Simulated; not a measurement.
# InS monolayer: modes against uniaxial strain along the armchair direction, normal to a, with the width clamped, part 3 of 3

Wanted: the shifts of the zone-centre modes of InS monolayer with strain.

DFT PBEsol, scalar-relativistic, plane waves, PAW; PAW set soft_1.

So far, highest optical mode at the zone centre (no LO-TO term) (cm⁻¹): step 4 (modes at rest) 290; step 6 (strain 5 %) 274.

## (7) Relaxation of a member: uniaxial strain of -3 % along the armchair direction, normal to a, with the width clamped

The cell takes a uniaxial strain of -3 % along the armchair direction, normal to a, with the width clamped. The cell is held, and the atoms relax in it.

File input.yaml:

```yaml
crystal:
  lattice:
    - [3.844201171, 0.0, 0.0]
    - [-1.9221005855, 3.2293005952, 0.0]
    - [0.0, 0.0, 33.7]
  atoms:
    - { symbol: In, position: [0.3319992689, 0.6639985377, 0.3675847044] }
    - { symbol: In, position: [0.3319992689, 0.6639985377, 0.2852342867] }
    - { symbol: S, position: [0.6680007311, 0.3360014623, 0.4034908329] }
    - { symbol: S, position: [0.6680007311, 0.3360014623, 0.2493281582] }
  periodic: [true, true, false]
kpoints:
  mp_grid: { grid: [9, 9, 1] }
hamiltonian:
  xc: pbesol
  pseudopotentials: { kind: paw, paw: { folder: soft_1 }, xc_functional: pbe }
scf:
  occupations: { method: fixed }
output:
  forces: true
  stress: true
  eigenvalues: true
relax:
  adjacent_minimum: "off"
  f_tol: 0.001
  max_steps: 60
```

Launch:

```sh
dft run input.yaml --threads 4 --pin off --max-ram 16384MiB --backend cpu --events-out ev --progress --plain --runs-dir out
```

Numbers of over 12 decimals in the logs are rounded to 6 here.

Log:

```text
[...]
Crystal: 4 atoms, lattice volume = 418.355 Å³
Basis set: ecut = 420 eV, 8189 PW (Γ), exchange–correlation on 54×54×480 points (8 copies of the dense FFT grid, shifted against one another)
Bands: 23, of which v1, the nominal top of the filled ones, is band 19 counted from 1 (18 counted from 0)
Symmetry: 4 space group operations
[...]
F+E_penalty+E_count = -12822.77993294 eV   max|allowed force component| = 1.427e-4 eV/Å
  cell:  # Å, volume = 418.3545 Å³
    - [3.844201171, 0.0, 0.0]
    - [-1.9221005855, 3.2293005952, 0.0]
    - [0.0, 0.0, 33.7]
  atoms:
    - { symbol: In, position: [0.331266, 0.662532, 0.367568] }
    - { symbol: In, position: [0.331266, 0.662532, 0.285251] }
    - { symbol: S, position: [0.668734, 0.337468, 0.403801] }
    - { symbol: S, position: [0.668734, 0.337468, 0.249018] }
[key lines of the parts left out:]
SCF converged after 2 iterations
Free energy (F): -12822.779933 eV
Fermi energy:    -6.491007 eV
P = ½ c Tr σ = 1.3024 N/m
```

Wall time 28 s (4 threads of Arm Neoverse V1, shared host); peak memory 0.78 GiB.

Step by step:

```tsv
step	energy less that of the first step (eV)	largest force component (eV/Å)
1	0.0000	0.0904
2	-0.0014	0.0380
3	-0.0015	0.0073
4	-0.0016	0.0001
5	-0.0016	0.0001
```

Forces are held to the 4 operations that the run works with; a distortion that breaks them can't arise in this run.

The atoms that moved most (Å):

```tsv
atom	dx	dy	dz	length
S4	0.000	0.005	-0.010	0.011
S3	0.000	0.005	0.010	0.011
```

The relaxed structure:

```xyz
4
Lattice="3.8442 0.0000 0.0000 -1.9221 3.2293 0.0000 0.0000 0.0000 33.7000" Properties=species:S:1:pos:R:3
In    0.0000    2.1395   12.3870
In    0.0000    2.1395    9.6130
S     1.9221    1.0898   13.6081
S     1.9221    1.0898    8.3919
```

Numbers from this step:

```yaml
gap_on_the_k_mesh: 2.115 eV
area_per_atom: 3.104 Å²
```

The largest force component left is 0.14 meV/Å.

## (8) Modes of this member: uniaxial strain of -3 % along the armchair direction, normal to a, with the width clamped

The zone-centre modes follow for uniaxial strain of -3 % along the armchair direction, normal to a, with the width clamped.

input.yaml, the sections that differ from step 7:

```yaml
crystal:
  lattice:
    - [3.844201171, 0.0, 0.0]
    - [-1.9221005855, 3.2293005952, 0.0]
    - [0.0, 0.0, 33.7]
  atoms:
    - { symbol: In, position: [0.3312661722, 0.6625323445, 0.3675681239] }
    - { symbol: In, position: [0.3312661722, 0.6625323445, 0.2852508672] }
    - { symbol: S, position: [0.6687338278, 0.3374676555, 0.4038013691] }
    - { symbol: S, position: [0.6687338278, 0.3374676555, 0.249017622] }
  periodic: [true, true, false]
output:
  eigenvalues: true
phonons:
  method: dfpt
# kpoints, hamiltonian, scf: as in step 7
# relax: removed
```

Log:

```text
[...]
Crystal: 4 atoms, lattice volume = 418.355 Å³
Basis set: ecut = 420 eV, 8189 PW (Γ), exchange–correlation on 54×54×480 points (8 copies of the dense FFT grid, shifted against one another)
Bands: 23, of which v1, the nominal top of the filled ones, is band 19 counted from 1 (18 counted from 0)
Symmetry: 4 space group operations
[...]
k-point 1: bands = [... 15 lower, -7.4797, -7.2523, -7.1694, -6.5481, -3.8740, -2.4325, -1.1702, -0.5782]
  k-point 2: bands = [... 15 lower, -8.2526, -7.6253, -7.5055, -6.4910, -3.3282, -2.8961, -1.0986, -1.0820]
  k-point 24: bands = [... 15 lower, -8.8444, -8.6054, -8.1371, -6.8272, -3.1711, -2.8571, -1.9765, -0.8102]
[...]
ASR residual: 4.021e-5 → 0.000e0 eV/Å²; symmetrization residual: 1.208e-5 eV/Å²
[...]
ASR residual per site (eV/Å²): 2.08e-5 1.91e-5 4.02e-5 3.80e-5
[...]
[key lines of the parts left out:]
SCF converged after 11 iterations
Free energy (F): -12822.779933 eV
Fermi energy:    -6.491017 eV
```

Elapsed: 90 s, on 4 threads; peak memory 1.4 GiB; 5.7 min of CPU time.

This step gave:

```yaml
sum_rule_residual_before_enforcement: 4.02e-5 eV/Å²
highest_optical_mode_at_the_zone_centre_no_lo_to_term: 299.6 cm⁻¹
lowest_optical_zone_centre_mode: 41.74 cm⁻¹
```

Without the LO-TO term. Patterns of degenerate modes are one choice out of their space. The modes at Γ (shares of kinetic energy by element, %):

```tsv
mode	frequency (cm⁻¹)	symmetry	In %	S %
1	0.0	acoustic	78	22
2	0.0	acoustic	78	22
3	0.0	acoustic	78	22
4	41.7	B1	81	19
5	42.5	A2	81	19
6	135.7	A1	67	33
7	253.6	B1	19	81
8	254.8	A2	19	81
9	255.7	A1	22	78
10	256.8	B2	22	78
11	291.8	B1	22	78
12	299.6	A1	32	68
```

The lowest optical mode is real, 41.7 cm⁻¹, and the highest lies at 299.6 cm⁻¹.

For the highest optical mode at the zone centre (no LO-TO term), step 4 gave 290 cm⁻¹; this run, with strain -3 %, gives 300 cm⁻¹ (+3 %).

## (9) All members side by side

The members are set side by side, also those not shown above.

Energies are extrapolated to zero smearing, and E0 is that at rest; the cell is clamped and the atoms are relaxed. State of the crystal along the series:

```tsv
strain (%)	E - E0 (meV/atom)	gap on mesh (eV)
-3	5.787	2.115
-2	2.538	2.047
-1	0.624	1.968
0	0	1.886
1	0.6119	1.793
2	2.417	1.7
3	5.364	1.605
4	9.407	1.51
5	14.5	1.414
```

Optical modes are counted from below at rest and tracked from member to member by their patterns, and modes that stay within 0.3 cm⁻¹ of each other stand once; labels, where given, are those at rest, then, where named, those of the strained cell; the cell is clamped and the atoms are relaxed. Optical modes along the series:

```tsv
strain (%)	optical mode 1 E'' to A2 single part (cm⁻¹)	optical mode 2 E'' single part (cm⁻¹)	optical mode 3 A1' to A1 (cm⁻¹)	optical mode 4 E'' single part (cm⁻¹)	optical mode 5 E'' to A2 single part (cm⁻¹)	optical mode 6 E' to A1 single part (cm⁻¹)	optical mode 7 E' single part (cm⁻¹)	optical mode 8 A2'' (cm⁻¹)	optical mode 9 A1' to A1 (cm⁻¹)
-3	42.55	41.74	135.7	253.6	254.8	255.7	256.8	291.8	299.6
-2	42.46	41.92	135.4	252.7	253.1	254.8	255.2	288.4	296.3
-1	42.36	42.08	135.2	251.5	251.6	253.6	253.7	285	293
0	42.25	42.25	134.8	250	250	252.1	252.1	281.7	289.7
1	42.12	42.4	134.6	248.2	248.5	250.3	250.6	278.4	286.5
2	41.97	42.53	134.2	246	247	248.2	249.1	275.1	283.3
3	41.82	42.66	133.9	243.5	245.6	245.7	247.6	271.9	280.2
4	41.64	42.77	133.6	240.6	244.2	242.9	246.2	268.7	277.1
5	41.45	42.87	133.2	237.4	242.8	239.8	244.8	265.6	274.1
```

Value and slope at zero strain of a cubic (a lower polynomial where under five rows exist) through the rows within 2 % of rest. Slopes at rest:

```tsv
mode	frequency (cm⁻¹)	shift per percent of strain (cm⁻¹)
optical mode 1 E'' to A2 single part	42.2	-0.12
optical mode 2 E'' single part	42.2	0.16
optical mode 3 A1' to A1	134.8	-0.3
optical mode 4 E'' single part	250	-1.67
optical mode 5 E'' to A2 single part	250	-1.55
optical mode 6 E' to A1 single part	252.1	-1.65
optical mode 7 E' single part	252.1	-1.54
optical mode 8 A2''	281.7	-3.33
optical mode 9 A1' to A1	289.7	-3.25
```

## (10) Results

| Quantity | Value |
| --- | --- |
| members | 9 |
| highest optical mode at the zone centre (no LO-TO term), at rest | 289.7 cm⁻¹ |
| optical mode 6 E' to A1 single part, shift per percent | -1.65 cm⁻¹ |
| optical mode 7 E' single part, shift per percent | -1.54 cm⁻¹ |
| optical mode 8 A2'', shift per percent | -3.33 cm⁻¹ |
| optical mode 9 A1' to A1, shift per percent | -3.25 cm⁻¹ |

What this shows: The strain lowers the symmetry: the level at 252.1 cm⁻¹ splits, into 239.8 and 244.8 cm⁻¹ at +5 %. The fastest shift in the table of slopes is -3.3 cm⁻¹ for each percent (optical mode 8 A2''). The width is clamped, so the contraction across the strain that a free sheet shows is left out. These are harmonic frequencies at zero temperature: anharmonic shifts, linewidths and thermal expansion are left out. The starting cell was built on a prototype and not taken from a measurement. The PAW files were made for PBE; the program adapts parts of them to the functional of the run, but their partial waves stay those of PBE, an approximation that was not tested in this session. Only the zone centre was solved, so an instability at another wavevector cannot show here. In a sheet the LO-TO splitting vanishes at the zone centre, so no such term is missing here.

[Logs are printed without paths, hosts, clocks, repeated set-up lines and the standing remarks that a program may print on its own settings, such as how far it seeks lower states.]

[Hosts, paths, dates, database ids (printed as entryN), source tags and the programs' standing remarks are cut or masked in the printed files.]
